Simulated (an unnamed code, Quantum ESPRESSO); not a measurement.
# Screening and band shifts of honeycomb GeS, 2 layers, AA stacking, part 6 of 6

Wanted: polarisability and gap of honeycomb GeS, 2 layers, AA stacking against a perpendicular field.

Quantum ESPRESSO 7.5; plane-wave DFT, RPBE, GBRV ultrasoft pseudopotentials made under PBE; geometry and cross-check by the unnamed code with PAW datasets.

So far. Step 14 (Density by pp.x): The density integrates to 40.000 electrons, as the 40 of the input ask. Step 19 (The same in the unnamed code: field 0.1 V/Å): At 0.1 V/Å the unnamed code's dipole is 0.1310 e Å against 0.1318 from pw.x, under another functional.

### Step 22. SCF with pw.x, with mixing_mode = TF, mixing_beta = 0.2 and electron_maxstep = 60

A sensitivity test on the input.

Level of this step: plane-wave DFT, RPBE, GBRV ultrasoft pseudopotentials made under PBE (Quantum ESPRESSO 7.5). input_dft overrides the functional of the files.

The input, f1.w0.in:

```
&control
  prefix = 'f1.w0'
  outdir = './out'
  pseudo_dir = './pseudo'
  calculation = 'scf'
  tprnfor = .true.
  tefield = .true.
  dipfield = .true.
/
&system
  ibrav = 0
  nat = 4
  ntyp = 2
  ecutwfc = 40
  ecutrho = 200
  input_dft = 'rpbe'
  occupations = 'smearing'
  smearing = 'fd'
  degauss = 0.004
  edir = 3
  emaxpos = 0.97
  eopreg = 0.04
  eamp = 0.00194469
/
&electrons
  conv_thr = 1e-09
  mixing_beta = 0.2
  electron_maxstep = 60
  mixing_mode = 'TF'
/
ATOMIC_SPECIES
  S   32.0600  s_pbe_v1.4.uspp.F.UPF
  Ge  72.6300  ge_pbe_v1.4.uspp.F.UPF
CELL_PARAMETERS angstrom
  3.48236650277557 -0.00000000000000 -0.00000000000000
  -1.74118325138778 3.01581785669162 -0.00000000000000
  -0.00000000000000 -0.00000000000000 23.02000000000000
ATOMIC_POSITIONS crystal
  S   0.666666666667 0.333333333333 0.373036350769
  Ge  0.333333333333 0.666666666667 0.432072331031
  S   0.666666666667 0.333333333333 0.567877839039
  Ge  0.333333333333 0.666666666667 0.627013479162
K_POINTS automatic
  12 12 1 0 0 0
```

The run is started by

```
OMP_NUM_THREADS=1 mpirun -n 4 pw.x -nk 4 -in f1.w0.in > f1.w0.out
```

Log:

```text
[banner, memory and clock lines left out]
Program PWSCF v.7.5 starts

          URL

     Presently no symmetry can be used with electric field

     IMPORTANT: XC functional enforced from input :
     Exchange-correlation= RPBE
                           (   1   4  44   4   0   0   0)
     Any further DFT definition will be discarded
     Please, verify this is what you really want

     G-vector sticks info

     bravais-lattice index     =            0
     lattice parameter (alat)  =       6.5807  a.u.
     unit-cell volume          =    1631.4791 (a.u.)^3
     number of atoms/cell      =            4
     number of atomic types    =            2
     number of electrons       =        40.00
     number of Kohn-Sham states=           24
     kinetic-energy cutoff     =      40.0000  Ry
     charge density cutoff     =     200.0000  Ry
     scf convergence threshold =      1.0E-09
     mixing beta               =       0.2000
     number of iterations used =            8  TF        mixing
     Exchange-correlation= RPBE
                           (   1   4  44   4   0   0   0)

     celldm(1)=   6.580719  celldm(2)=   0.000000  celldm(3)=   0.000000
     celldm(4)=   0.000000  celldm(5)=   0.000000  celldm(6)=   0.000000

     crystal axes: (cart. coord. in units of alat)
               a(1) = (   1.000000  -0.000000  -0.000000 )
               a(2) = (  -0.500000   0.866025  -0.000000 )
               a(3) = (  -0.000000  -0.000000   6.610447 )

     reciprocal axes: (cart. coord. in units 2 pi/alat)
               b(1) = (  1.000000  0.577350  0.000000 )
               b(2) = (  0.000000  1.154701  0.000000 )
               b(3) = (  0.000000  0.000000  0.151276 )

     PseudoPot. # 1 for S  read from file:
     ./pseudo/s_pbe_v1.4.uspp.F.UPF
     Pseudo is Ultrasoft + core correction, Zval =  6.0
     Generated by new atomic code, or converted to UPF format
     Using radial grid of  907 points,  6 beta functions with:
                l(1) =   0
                l(2) =   0
                l(3) =   1
                l(4) =   1
                l(5) =   2
                l(6) =   2
     Q(r) pseudized with  8 coefficients,  rinner =    1.300   1.300   1.300
                                                       1.300   1.300

     PseudoPot. # 2 for Ge read from file:
     ./pseudo/ge_pbe_v1.4.uspp.F.UPF
     Pseudo is Ultrasoft + core correction, Zval = 14.0
     Generated by new atomic code, or converted to UPF format
     Using radial grid of  873 points,  6 beta functions with:
                l(1) =   0
                l(2) =   0
                l(3) =   1
                l(4) =   1
                l(5) =   2
                l(6) =   2
     Q(r) pseudized with  8 coefficients,  rinner =    1.400   1.400   1.400
                                                       1.400   1.400

[...]
Adding external electric field

     Computed dipole along edir(3) :
        Dipole                0.2484 Ry au,          0.6314 Debye
        Dipole field          0.0019 Ry au,

        E field amplitude [Ha a.u.]:  1.9447E-03
        Potential amp.        0.0026 Ry
        Total length         41.7614 bohr

     total energy              =    -475.85603822 Ry
     estimated scf accuracy    <       0.00000006 Ry

     iteration # 57     ecut=    40.00 Ry     beta= 0.20
     Davidson diagonalization with overlap
     ethr =  1.46E-10,  avg # of iterations =  2.0

     negative rho (up, down):  8.247E-05 0.000E+00

     Adding external electric field

     Computed dipole along edir(3) :
        Dipole                0.2486 Ry au,          0.6320 Debye
        Dipole field          0.0019 Ry au,

        E field amplitude [Ha a.u.]:  1.9447E-03
        Potential amp.        0.0025 Ry
        Total length         41.7614 bohr

     total energy              =    -475.85603826 Ry
     estimated scf accuracy    <       0.00000004 Ry

     iteration # 58     ecut=    40.00 Ry     beta= 0.20
     Davidson diagonalization with overlap
     ethr =  1.11E-10,  avg # of iterations =  2.5

     negative rho (up, down):  7.173E-05 0.000E+00

     Adding external electric field

     Computed dipole along edir(3) :
        Dipole                0.2489 Ry au,          0.6326 Debye
        Dipole field          0.0019 Ry au,

        E field amplitude [Ha a.u.]:  1.9447E-03
        Potential amp.        0.0023 Ry
        Total length         41.7614 bohr

     total energy              =    -475.85603827 Ry
     estimated scf accuracy    <       0.00000004 Ry

     iteration # 59     ecut=    40.00 Ry     beta= 0.20
     Davidson diagonalization with overlap
     ethr =  9.84E-11,  avg # of iterations =  2.0

     negative rho (up, down):  6.389E-05 0.000E+00

     Adding external electric field

     Computed dipole along edir(3) :
        Dipole                0.2491 Ry au,          0.6333 Debye
        Dipole field          0.0019 Ry au,

        E field amplitude [Ha a.u.]:  1.9447E-03
        Potential amp.        0.0021 Ry
        Total length         41.7614 bohr

     total energy              =    -475.85603828 Ry
     estimated scf accuracy    <       0.00000005 Ry

     iteration # 60     ecut=    40.00 Ry     beta= 0.20
     Davidson diagonalization with overlap
     ethr =  9.84E-11,  avg # of iterations =  2.1

     negative rho (up, down):  6.784E-05 0.000E+00

     Adding external electric field

     Computed dipole along edir(3) :
        Dipole                0.2491 Ry au,          0.6331 Debye
        Dipole field          0.0019 Ry au,

        E field amplitude [Ha a.u.]:  1.9447E-03
        Potential amp.        0.0022 Ry
        Total length         41.7614 bohr

     total energy              =    -475.85603828 Ry
     estimated scf accuracy    <       0.00000001 Ry

     End of self-consistent calculation

     convergence NOT achieved after  60 iterations: stopping

     XML data file, charge density

Note: The following floating-point exceptions are signalling: IEEE_UNDERFLOW_FLAG
Note: The following floating-point exceptions are signalling: IEEE_UNDERFLOW_FLAG
Note: The following floating-point exceptions are signalling: IEEE_UNDERFLOW_FLAG
Note: The following floating-point exceptions are signalling: IEEE_UNDERFLOW_FLAG
```

The run ended without convergence. The estimated SCF accuracy went from 0.271 Ry in the first cycle kept to 1e-08 Ry at best and 1e-08 Ry in the last.

More iterations help only where the error still falls; otherwise the mixing, the start or the set-up has to change.

### Step 23. A check by hand

α = Δp/E = (0.13181 − (0.08773)) e Å / 0.1 V/Å = 0.4407 e Å²/V; times e/(4πε₀) = 14.40 V Å this is 6.347 Å³. With A = 10.502 Å², 4πα/A = 7.594 Å.

### Step 24. Outcome

```yaml
polarisability_along_the_normal_a_cell: 6.35 Å³
sheet_polarisability_4pi_alpha_a: 7.60 Å
dipole_without_a_field: 0.0877 e·Å
kohn_sham_ionisation_potential_upper_face: 4.62 eV
gap_along_the_path_at_0_v_a: 1.34 eV
gap_along_the_path_at_0p2_v_a: 1.44 eV
gap_along_the_path_at_0p3_v_a: 1.49 eV
```

The sheet answers a field with a polarisability of 6.35 Å³ a cell, or 4πα/A = 7.60 Å (RPBE, GBRV ultrasoft (made under PBE)). In pw.x the dipole follows the field linearly over the range tried. A perfect conductor 7.60 Å thick would screen alike; the outer atoms lie 5.85 Å apart. At 0.1 V/Å the sheet takes 0.760 eV off the potential drop. At 0.2 V/Å the gap along the path goes from 1.34 to 1.44 eV. Quantum ESPRESSO and the unnamed code give 6.348 and 6.382 Å³ for the polarisability (pw.x from 0 and 0.1 V/Å, the unnamed code from ±0.1 V/Å, under PBE), which agree. The ions stay at their zero-field places, so this is the electrons' response alone. Semilocal gaps are too small, and in strong fields empty levels can belong to the vacuum. Spin-orbit coupling is left out; depending on the atoms that carry the levels of interest, it can split and shift them by some tens of meV.

[Logs are printed without paths, hosts, clocks, repeated set-up lines and the standing remarks that a program may print on its own settings, such as how far it seeks lower states.]

[Hosts, paths, dates, database ids (printed as entryN), source tags and the programs' standing remarks are cut or masked in the printed files.]

[Maps of the electrostatic potential energy from the unnamed code leave out the sawtooth potential of an applied field or a dipole correction, so their vacuum need not be flat; planar profiles and work functions include it.]
